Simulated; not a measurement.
# Simulated STM of V(100)-(3x1)-Br, top site, part 2 of 3

What would an STM show on V(100)-(3x1)-Br, top site at several biases?

Plane-wave DFT, PBE, built-in PAW (the session's first sound run).

So far, work function, upper face (eV): step 2 (relaxation) 4.56.

### 3. Band densities for the images

This step: plane-wave DFT, PBE, built-in PAW; Tersoff-Hamann images.

In the Tersoff-Hamann model the current follows the density of the states between the Fermi level and the bias, at the tip's place. That density is a faint tail, so the mesh is dense, empty bands are added and converged tightly, and narrow windows give the spectrum.

File input.yaml:

```yaml
crystal:
  lattice:
    - [9.06, 0.0, 0.0]
    - [0.0, 3.02, 0.0]
    - [0.0, 0.0, 25.8240646544]
  atoms:
    - { symbol: V, position: [0.0, 0.0, 0.3291503531] }
    - { symbol: V, position: [0.33333333, 0.0, 0.3291503531] }
    - { symbol: V, position: [0.66666667, 0.0, 0.3291503531] }
    - { symbol: V, position: [0.16666667, 0.5, 0.3876229453] }
    - { symbol: V, position: [0.5, 0.5, 0.3876229453] }
    - { symbol: V, position: [0.83333333, 0.5, 0.3876229453] }
    - { symbol: V, position: [0.0, 0.0, 0.4445098398] }
    - { symbol: V, position: [0.3339083556, 0.0, 0.4442310936] }
    - { symbol: V, position: [0.6660916444, 0.0, 0.4442310936] }
    - { symbol: V, position: [0.165147893, 0.5, 0.5033233167] }
    - { symbol: V, position: [0.5, 0.5, 0.5039565845] }
    - { symbol: V, position: [0.834852107, 0.5, 0.5033233167] }
    - { symbol: V, position: [0.0, 0.0, 0.5615645206] }
    - { symbol: V, position: [0.323035033, 0.0, 0.5517583012] }
    - { symbol: V, position: [0.676964967, 0.0, 0.5517583012] }
    - { symbol: Br, position: [0.0, 0.0, 0.6522925977] }
kpoints:
  mp_grid: { grid: [8, 20, 1] }
hamiltonian:
  xc: pbe
scf:
  occupations: { method: fermi_dirac, width: 0.05 }
  convergence: { dr2_threshold: 1.0e-09 }
  n_extra_bands: 31
efield:
  axis: 3
  dipole_correction: true
  ramp_position: 0.97
  ramp_width: 0.06
output:
  band_densities:
    - { e_range: [-0.2, 0] }
    - { e_range: [-0.7, 0] }
    - { e_range: [-1.5, 0] }
    - { e_range: [0, 0.2] }
    - { e_range: [0, 0.7] }
    - { e_range: [0, 1.5] }
    - { e_range: [-2.0, -1.8] }
    - { e_range: [-1.8, -1.6] }
    - { e_range: [-1.6, -1.4] }
    - { e_range: [-1.4, -1.2] }
    - { e_range: [-1.2, -1.0] }
    - { e_range: [-1.0, -0.8] }
    - { e_range: [-0.8, -0.6] }
    - { e_range: [-0.6, -0.4] }
    - { e_range: [-0.4, -0.2] }
    - { e_range: [0.2, 0.4] }
    - { e_range: [0.4, 0.6] }
    - { e_range: [0.6, 0.8] }
    - { e_range: [0.8, 1.0] }
    - { e_range: [1.0, 1.2] }
    - { e_range: [1.2, 1.4] }
    - { e_range: [1.4, 1.6] }
    - { e_range: [1.6, 1.8] }
    - { e_range: [1.8, 2.0] }
  band_residual_tolerance: 0.0001
  dos: { projected: true, e_range: [-5, 4] }
  write_potential: true
  write_density: true
  volumetric_format: npy
```

Launch:

```sh
$ dft run input.yaml --threads 4 --pin off --max-ram 6144MiB --backend cpu --events-out ev --progress --plain --runs-dir out
```

Numbers of over 12 decimals in the logs are rounded to 6 here.

What it wrote:

```text
[...]
Crystal: 16 atoms, lattice volume = 706.577 Å³
Basis set: ecut = 420 eV, 13699 PW (Γ)
Bands: 132, of which v1, the nominal top of the filled ones, is band 101 counted from 1 (100 counted from 0)
Symmetry: 4 space group operations
[...]
k-points: 55 of 160
[...]
SCF iter   1: F=—  HF=-46462.656426 eV  |F-HF|=—  |Δ(HF+E_count)|=         —  Δρ=1.10e-2  dr2=6.22e0  ethr=1.77e-3  p=-0.074 e·Å  D=-1.91e-2 V/Å  ΔV_dip=0.49 eV  dr2_dipole=2.14e0  V_vac-E_F(+/−)=4.43/3.94 eV  ⟨swp⟩=9.7  Hψ=34102  notcnv=0  defer=46
[...]
SCF iter  13: F=-46462.545921 eV  HF=-46462.545921 eV  |F-HF|=2.84e-10  |Δ(HF+E_count)|=   2.67e-9  Δρ=2.49e-7  dr2=5.68e-10  ethr=1.00e-12  p=-0.108 e·Å  D=-2.76e-2 V/Å  ΔV_dip=0.71 eV  dr2_dipole=6.83e-12  V_vac-E_F(+/−)=4.58/3.87 eV  ⟨swp⟩=17.6  Hψ=27151  notcnv=0
SCF 1 converged in 13 iterations: F = -46462.545921 eV  dr2 = 5.68e-10
[...]
NSCF: frozen V_eff on 55 k-points
efield: sawtooth ramp at fractional position 0.9700 (kept from the solve that this one continues, or follows in the run), width 0.0600; the density the first Hamiltonian is built on has a dipole p = -0.108 e·Å; the dipole correction subtracts the counter field D = -2.76e-2 V/Å, which shifts the + side's vacuum level by +0.71 eV against the − side's; the planar-averaged density in the ramp window peaks in size at 5.8e-6 e/Å³
WARN: The input density's exchange-correlation potential varies sharply where the density is thin. Do not read a vacuum level from v_tot or v_xc, or from such a field of the output density. On a cell that repeats whose density bears no net charge and no dipole along the vacuum's axis use v_es (v_loc + v_h of the components); under efield.dipole_correction with no amplitude use v_es + v_field, which holds any external [...]
SCF converged after 13 iterations
Free energy (F): -46462.545921 eV
[...]
Internal energy: -46462.384314 eV  (E = F + TS)
E sigma→0 (E₀):  -46462.465117 eV
Entropy (-TS):   -0.161607 eV (-10.100 meV/atom)
Fermi energy:    2.251619 eV
Dipole field:    D = -0.027637 V/Å  (p = -0.107916 e·Å, saw-weighted, corrected)
Work function:   Φ+ = 4.5845 eV   Φ− = 3.8708 eV
[...]
--- Band table (eV; the first three rows and the last of 55) ---
  k-point 0: bands = [... 97 lower, 2.2695, 2.3292, 2.3619, 2.3757, 2.5169, 2.5180, 2.5836, 2.6566, ... 27 higher]
  k-point 1: bands = [... 97 lower, 2.2509, 2.2898, 2.2979, 2.3744, 2.4591, 2.5160, 2.5607, 2.6404, ... 27 higher]
  k-point 2: bands = [... 97 lower, 2.1932, 2.2011, 2.3028, 2.3569, 2.3851, 2.3854, 2.4564, 2.6276, ... 27 higher]
  k-point 54: bands = [... 97 lower, 2.0310, 2.1193, 2.2228, 2.2880, 2.3105, 2.3831, 2.7272, 2.7287, ... 27 higher]
--- Band densities, each state counted as filled ---
  window                                       electrons  max residual (eV)  cut levels
  e_range: [-0.2, 0]                            4.575000             3.8e-6           0
  e_range: [-0.7, 0]                           17.875000             3.8e-6           0
  e_range: [-1.5, 0]                           40.712500             3.8e-6           0
  e_range: [0, 0.2]                             3.225000             3.8e-5           0
  e_range: [0, 0.7]                            16.650000             4.9e-5           0
  e_range: [0, 1.5]                            33.600000             4.9e-5           0
  e_range: [-2, -1.8]                           3.362500             2.4e-6           0
  e_range: [-1.8, -1.6]                         3.500000             2.1e-6           0
  e_range: [-1.6, -1.4]                         3.787500             2.5e-6           0
  e_range: [-1.4, -1.2]                         4.625000             2.6e-6           0
  e_range: [-1.2, -1]                           6.012500             2.3e-6           0
  e_range: [-1, -0.8]                           7.675000             2.6e-6           0
  e_range: [-0.8, -0.6]                         5.762500             2.4e-6           0
  e_range: [-0.6, -0.4]                         4.825000             2.6e-6           0
  e_range: [-0.4, -0.2]                         5.600000             2.6e-6           0
  e_range: [0.2, 0.4]                           4.962500             3.6e-5           0
  e_range: [0.4, 0.6]                           5.400000             4.9e-5           0
  e_range: [0.6, 0.8]                           5.550000             4.7e-5           0
  e_range: [0.8, 1]                             3.512500             4.9e-5           0
  e_range: [1, 1.2]                             3.512500             4.8e-5           0
  e_range: [1.2, 1.4]                           4.800000             4.4e-5           0
  e_range: [1.4, 1.6]                           5.600000             4.9e-5           0
  e_range: [1.6, 1.8]                           4.912500             3.5e-5           0
  e_range: [1.8, 2]                             4.450000             1.8e-6           0
```

Wall time 3.3 min (4 threads of Intel Xeon 6975P-C (Granite Rapids), shared host); peak memory 4.7 GiB; 13 min of CPU time.

The column dr2 measures how far the density is from self-consistency, as an energy; F and HF (Harris–Foulkes) agree once it is small.

This step gave:

| Property | Result |
| --- | --- |
| energy at zero smearing | -46462.4651 eV |
| work function, upper face | 4.584 eV |
| work function, lower face | 3.871 eV |
| dipole along the normal | -0.1079 e·Å |
| decay constant at -0.2 V | 1.290 Å⁻¹ |
| decay constant at -0.7 V | 1.309 Å⁻¹ |
| decay constant at -1.5 V | 1.340 Å⁻¹ |
| decay constant at +0.2 V | 1.196 Å⁻¹ |
| decay constant at +0.7 V | 1.157 Å⁻¹ |
| decay constant at +1.5 V | 1.063 Å⁻¹ |
| step between the vacuum levels | 0.7137 eV |

Tip height over the top atom over a1 and a2. Constant current at the density 2.858e-06 e/Å^3, sample bias +0.7 V.

Ten even steps from '0' (2.85 Å) to '9' (3.79 Å):
```
9999864210000024678999
9999864210000024678999
9999864210000024678999
9999864210000024678999
9999864210000024678999
9999864210000024678999
9999864210000024678999
9999864210000024678999
9999864210000024678999
9999864210000023678999
9999864210000013678999
9999864210000013678999
9999864210000013678999
9999864210000023678999
9999864210000024678999
9999864210000024678999
9999864210000024678999
9999864210000024678999
9999864210000024678999
9999864210000024678999
9999864210000024678999
9999864210000024678999
9999864210000024678999
9999864210000024678999
```
Columns: a1 from 0 to 0.984; rows upwards: a2 from 0 to 0.958.

Tip height over the top atom over a1 and a2. Constant current at the density 3.969e-07 e/Å^3, sample bias -0.2 V.

Ten even steps from '_' (2.89 Å) to '@' (3.91 Å):
```
@@@@@@%%##++--..____________..--++**%%@@@@@@
@@@@@@%%##++--..____________..::++**%%@@@@@@
@@@@@@%%##++--..____________..::==**%%%%@@@@
@@@@%%%%##++--..____________..::==**##%%@@@@
@@@@%%%%**++--..______________::==**##%%@@@@
%%%%%%##**++--..______________::==**##%%%%%%
%%%%%%##**==::..______________::==++####%%%%
%%%%####**==::________________..--++**##%%%%
######**++==::________________..--++**######
######**++==::________________..--++**######
######**++==::________________..--++****####
####****++--::________________..--++****####
######**++==::________________..--++****####
######**++==::________________..--++**######
######**++==::________________..--++**######
%%%%####**==::________________..--++**##%%%%
%%%%%%##**==::..______________::==++####%%%%
%%%%%%##**++--..______________::==**##%%%%%%
@@@@%%%%**++--..______________::==**##%%@@@@
@@@@%%%%##++--..____________..::==**##%%@@@@
@@@@@@%%##++--..____________..::==**%%%%@@@@
@@@@@@%%##++--..____________..::++**%%@@@@@@
@@@@@@%%##++--..____________..--++**%%@@@@@@
@@@@@@%%##++--..____________..--++**%%@@@@@@
```
Columns: a1 from 0 to 0.984; rows upwards: a2 from 0 to 0.958.

Tip height over the top atom over a1 and a2. Constant current at the density 1.303e-06 e/Å^3, sample bias -0.7 V.

Ten even steps from '0' (2.80 Å) to '9' (3.91 Å):
```
9998753100000002468999
9998753100000002467999
9998653100000002467899
9998652100000002467899
9988642100000002467899
9987642000000001457899
9987642000000001357889
9887642000000001357889
8887642000000001356888
8887542000000001356788
8887541000000001356788
8887531000000001356788
8887541000000001356788
8887542000000001356788
8887642000000001356888
9887642000000001357889
9987642000000001357889
9987642000000001457899
9988642100000002467899
9998652100000002467899
9998653100000002467899
9998753100000002467999
9998753100000002468999
9998753100000002468999
```
Columns: a1 from 0 to 0.984; rows upwards: a2 from 0 to 0.958.

Tip height over the top atom over a1 and a2. Constant current at the density 2.029e-06 e/Å^3, sample bias -1.5 V.

Values in Å, 12 rows by 16 columns, each cell a mean:
```
3.87 3.83 3.73 3.53 3.27 2.95 2.79 2.77 2.77 2.78 2.90 3.19 3.47 3.69 3.81 3.86
3.86 3.82 3.71 3.51 3.25 2.94 2.79 2.77 2.77 2.78 2.89 3.18 3.45 3.68 3.80 3.85
3.84 3.80 3.69 3.49 3.23 2.92 2.78 2.77 2.77 2.77 2.87 3.15 3.43 3.65 3.78 3.83
3.81 3.77 3.67 3.46 3.20 2.90 2.77 2.76 2.77 2.77 2.85 3.12 3.40 3.63 3.76 3.81
3.79 3.75 3.64 3.43 3.17 2.88 2.77 2.76 2.77 2.76 2.84 3.10 3.37 3.60 3.73 3.79
3.78 3.74 3.63 3.42 3.16 2.87 2.77 2.76 2.77 2.76 2.83 3.08 3.36 3.59 3.72 3.78
3.78 3.75 3.64 3.43 3.16 2.87 2.77 2.76 2.77 2.76 2.83 3.09 3.36 3.60 3.73 3.78
3.80 3.76 3.65 3.45 3.18 2.89 2.77 2.76 2.77 2.76 2.84 3.11 3.38 3.62 3.74 3.80
3.83 3.79 3.68 3.48 3.21 2.91 2.78 2.77 2.77 2.77 2.86 3.14 3.41 3.64 3.77 3.82
3.85 3.81 3.70 3.50 3.24 2.93 2.78 2.77 2.77 2.77 2.88 3.17 3.44 3.67 3.79 3.84
3.86 3.83 3.72 3.52 3.26 2.95 2.79 2.77 2.77 2.78 2.89 3.19 3.46 3.68 3.81 3.86
3.87 3.83 3.73 3.53 3.27 2.95 2.79 2.77 2.77 2.78 2.90 3.20 3.47 3.69 3.82 3.87
```
Columns: a1 from 0 to 0.984; rows upwards: a2 from 0 to 0.958.

Density over a1 and a2. Constant height 3.5 Å over the top atom, sample bias -0.2 V.

Ten even steps from '0' (0.10 × 1e-6 e/Å³) to '9' (1.30 × 1e-6 e/Å³):
```
9986321000000000135799
9975321000000000135789
9875321000000000134689
8865321000000000134678
7764310000000000124577
6654310000000000124566
6554210000000000123456
5543210000000000123445
4443210000000000123344
4433210000000000112334
3332210000000000112333
3332210000000000112333
3332210000000000112333
4433210000000000112334
4443210000000000123344
5543210000000000123445
6554210000000000123456
6654310000000000124566
7764310000000000124577
8865321000000000134678
9875321000000000134689
9975321000000000135789
9986321000000000135799
9986421000000000135799
```
Columns: a1 from 0 to 0.984; rows upwards: a2 from 0 to 0.958.

Table of local density of states 4 A over the top atom by energy, zero at the Fermi level; values in e/(Å³ eV):

```tsv
energy (eV)	mean over the cell	over Br (atom 16)
-1.90	3.2e-7	1.1e-6
-1.70	2.5e-7	1.2e-6
-1.50	2.1e-7	7.0e-7
-1.30	1.6e-7	2.8e-7
-1.10	1.9e-7	3.8e-7
-0.90	3.3e-7	7.9e-7
-0.70	3.5e-7	9.8e-7
-0.50	3.3e-7	8.4e-7
-0.30	7.1e-7	2.3e-6
-0.10	5.4e-7	1.5e-6
0.10	3.4e-7	7.9e-7
0.30	4.8e-7	7.8e-7
0.50	1.8e-6	3.7e-6
0.70	3.5e-6	3.8e-6
0.90	5.5e-6	5.7e-6
1.10	3.4e-6	3.6e-6
1.30	3.8e-6	4.8e-6
1.50	3.7e-6	6.2e-6
1.70	4.5e-6	7.4e-6
1.90	3.3e-6	5.5e-6
```

States from 0 to 0.2 eV. Table of planar mean of the window's density by height over the top atom:

```tsv
height over the top atom (Å)	planar mean of the window's density (e/Å³)
1.50	3.8e-5
1.75	1.9e-5
2.00	9.5e-6
2.25	4.9e-6
2.50	2.6e-6
2.75	1.4e-6
3.00	7.5e-7
3.25	4.1e-7
3.50	2.2e-7
3.75	1.2e-7
4.00	6.7e-8
4.25	3.7e-8
4.50	2.0e-8
4.75	1.1e-8
5.00	6.3e-9
5.25	3.5e-9
5.50	2.0e-9
5.75	1.1e-9
6.00	6.5e-10
6.25	3.9e-10
6.50	2.5e-10
6.75	1.8e-10
7.00	1.6e-10
```

Projected DOS per atom over height of the atomic layer and energy from the Fermi level. Layers: V3 V3 V3 V3 V3 Br from below.

Ten even steps from '0' (0.09 states/eV) to '9' (3.05 states/eV), each cell a mean:
```
454440
943240
723150
613180
922291
932230
633350
645451
756561
566761
542441
342430
343340
444430
234324
112114
011104
000007
000008
000003
000004
000003
```
Columns: height of the atomic layer (Å) from 8.5 to 16.8 (not evenly spaced); rows upwards: energy from the Fermi level (eV) from -4.97 to 1.89.

Band density in the ca plane at fractional y = 0.000, with atoms of V and Br within 0.2 Å of it.

Values in Å⁻³, 13 rows by 16 columns, each cell a mean:
```
0.08 0.09 0.01 0.05 0.05 0.01 0.05 0.06 0.00 0.00 0.00 0.00 0.00 0.00 0.00 0.00
0.01 0.01 0.00 0.01 0.01 0.01 0.01 0.01 0.00 0.00 0.00 0.00 0.00 0.00 0.00 0.00
0.01 0.01 0.01 0.01 0.01 0.01 0.01 0.01 0.00 0.00 0.00 0.00 0.00 0.00 0.00 0.00
0.06 0.07 0.01 0.04 0.03 0.01 0.11 0.04 0.00 0.00 0.00 0.00 0.00 0.00 0.00 0.00
0.11 0.13 0.01 0.06 0.06 0.01 0.13 0.04 0.00 0.00 0.00 0.00 0.00 0.00 0.00 0.00
0.01 0.02 0.01 0.01 0.01 0.01 0.01 0.01 0.00 0.00 0.00 0.00 0.00 0.00 0.00 0.00
0.01 0.01 0.00 0.01 0.01 0.00 0.01 0.01 0.00 0.00 0.00 0.00 0.00 0.00 0.00 0.00
0.03 0.03 0.01 0.02 0.02 0.01 0.03 0.01 0.00 0.00 0.00 0.00 0.00 0.00 0.00 0.00
0.12 0.15 0.01 0.07 0.07 0.01 0.17 0.05 0.00 0.00 0.00 0.00 0.00 0.00 0.00 0.00
0.03 0.04 0.01 0.02 0.02 0.01 0.06 0.03 0.00 0.00 0.00 0.00 0.00 0.00 0.00 0.00
0.01 0.01 0.00 0.01 0.01 0.01 0.01 0.01 0.00 0.00 0.00 0.00 0.00 0.00 0.00 0.00
0.01 0.02 0.01 0.01 0.01 0.01 0.02 0.01 0.00 0.00 0.00 0.00 0.00 0.00 0.00 0.00
0.12 0.14 0.01 0.07 0.07 0.01 0.07 0.08 0.00 0.00 0.00 0.00 0.00 0.00 0.00 0.00
```
Columns run along c (16.0 Å, from fractional 0.30 to 0.92 of the cell), rows up along a (9.1 Å). Atoms in or near the plane, at fractional coordinates: V at (0.33, 0.00), V at (0.33, 0.33), V at (0.33, 0.67), V at (0.44, 0.00), V at (0.44, 0.33), V at (0.44, 0.67), V at (0.56, 0.00), V at (0.55, 0.32), V at (0.55, 0.68), Br at (0.65, 0.00).

Band density in the ca plane at fractional y = 0.000, with atoms of V and Br within 0.2 Å of it.

Ten steps, logarithmic in the rise over the least value, from '0' (0.0 Å⁻³) to '9' (1.1 Å⁻³), each cell a mean:
```
57987543468864444578742221222222222222222222
45665433455554444456532223322222222222222222
33444333444344433444322222222222222222222222
33333333443333333333322222222222222222222222
33333333443333333333332222222222222222222222
34554433444443344455432222222222222222222222
56876443467754445787532222222222222222222222
58997543369963446898643222222222222222222222
57987543468864445787533222222222222222222222
45665433455554444554432222222222222222222222
33443333443343334443332222222222222222222222
33333333333333333333332222222222222222222222
33333333333333333433332222222222222222222222
44544333444444334443332222222222222222222222
56876443457764445676432222222222222222222222
58997543369963445898643222222222222222222222
57987543468864445898643222222222222222222222
45665433455554344676532222222222222222222222
33444333444343333344332222222222222222222222
33333333443333333333322222222222222222222222
33333333443344333343322222222222222222222222
34554433444444444445432223322222222222222222
56876443467764444567632222222222222222222222
68997543369964444589742220122222222222222222
```
Columns run along c (16.0 Å, from fractional 0.30 to 0.92 of the cell), rows up along a (9.1 Å). Atoms in or near the plane, at fractional coordinates: V at (0.33, 0.00), V at (0.33, 0.33), V at (0.33, 0.67), V at (0.44, 0.00), V at (0.44, 0.33), V at (0.44, 0.67), V at (0.56, 0.00), V at (0.55, 0.32), V at (0.55, 0.68), Br at (0.65, 0.00).

Band density in the ca plane at fractional y = 0.000, with atoms of V and Br within 0.2 Å of it.

Ten steps, logarithmic in the rise over the least value, from '0' (0.0 Å⁻³) to '9' (2.3 Å⁻³), each cell a mean:
```
57986433468864344578742222222222222222222222
45665433455554444456532223322222222222222222
33444433444444334444322222222222222222222222
33344333443333333443322222222222222222222222
33344333444343334443322222222222222222222222
34554433444444444555432222222222222222222222
46876443467764445788532222222222222222222222
58997543369963445899632222222222222222222222
57986443368864445787532222222222222222222222
45665443456654444554432222222222222222222222
33444433444444344433322222222222222222222222
33334333443333333433322222222222222222222222
33344333444333334433322222222222222222222222
34554433444444444443332222222222222222222222
46876443467764445676532222222222222222222222
58997543369963445898632222222222222222222222
57986443468864445898632222222222222222222222
45665443456654445676432222222222222222222222
33444433444444444444322222222222222222222222
33344333443333334433322222222222222222222222
33344333443344334443322222222222222222222222
34554433444444444455422223322222222222222222
46876443467764444567632223322222222222222222
58997533369963334589742220122222222222222222
```
Columns run along c (16.0 Å, from fractional 0.30 to 0.92 of the cell), rows up along a (9.1 Å). Atoms in or near the plane, at fractional coordinates: V at (0.33, 0.00), V at (0.33, 0.33), V at (0.33, 0.67), V at (0.44, 0.00), V at (0.44, 0.33), V at (0.44, 0.67), V at (0.56, 0.00), V at (0.55, 0.32), V at (0.55, 0.68), Br at (0.65, 0.00).

By hand: a state at energy E under a flat barrier decays with κ = 0.512 √(barrier in eV) Å⁻¹. For the window at +0.2 V the mean barrier is 4.58 − (+0.10) = 4.48 eV, so κ = 1.08 Å⁻¹ for states at the zone centre; the fit gives 1.20 Å⁻¹. It is larger, as for states with momentum along the surface, which decay faster.

Over the biases and setpoints the corrugation runs from 0.51 to 1.1 Å.

(Part 2 of 3 ends here.)

[Logs are printed without paths, hosts, clocks, repeated set-up lines and the standing remarks that a program may print on its own settings, such as how far it seeks lower states.]

[Hosts, paths, dates, database ids (printed as entryN), source tags and the programs' standing remarks are cut or masked in the printed files.]
